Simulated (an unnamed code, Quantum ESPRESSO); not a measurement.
# 1T-HfS2, 1 layer, rectangular cell: the energy at a withheld member of a series

How the rows were computed: Quantum ESPRESSO 7.5, PBE, GBRV ultrasoft. Cell and atoms are first relaxed; each strained cell is then held, the other axis too, and the atoms relax in it. A periodic run with 15 Å of vacuum in the starting cell gives the vacuum levels, and bands follow along a path. The series steps strain along the second axis. Energies count from the lowest.

```tsv
strain along the second axis	energy (eV)
-4 %	0.0935
-3 %	0.0512
-2 %	0.0217
-1 %	0.0050
0 %	0.0000
1 %	0.0067
2 %	0.0245
3 %	0.0530
```

**Question.** What is the energy at 4 %?

**Worked estimate.** The rows at 2 % and 3 % give a slope of (0.0530 − (0.0245))/(3 − (2)) = 0.0285, so a straight line gives 0.0815 eV. A parabola through these and the row at 1 % gives 0.0922 eV.

**The withheld run.** 0.0911 eV. The line misses by −0.0096 and the parabola by +0.0011 eV. The parabola does better.

Caveats: Semilocal gaps are too small; the 1×1 cell can't ripple over many cells under compression as a free sheet would. No spin-orbit coupling.

Measured cost of this study's runs, whether or not they are used above (PBE, HfS2, 6 atoms), all on 4 MPI ranks of Arm Neoverse V1, shared host:

| program | run | k-mesh | cutoff | runs | wall time |
| --- | --- | --- | --- | --- | --- |
| Quantum ESPRESSO's pw.x | relaxation of atoms | 8×4×1 | 50 Ry | 9 | 80 s to 9.4 min each |
| Quantum ESPRESSO's pw.x | SCF | 8×4×1 | 40 Ry | 9 | 51 to 70 s each |
| Quantum ESPRESSO's pp.x | post-processing | – | – | 9 | 1.4 to 1.6 s each |
| Quantum ESPRESSO's pw.x | bands at fixed density | – | 40 Ry | 9 | 84 s to 1.7 min each |

Each time is that of one step. Some steps read the files of earlier runs, which need not all be listed here.

[Logs are printed without paths, hosts, clocks, repeated set-up lines and the standing remarks that a program may print on its own settings, such as how far it seeks lower states.]
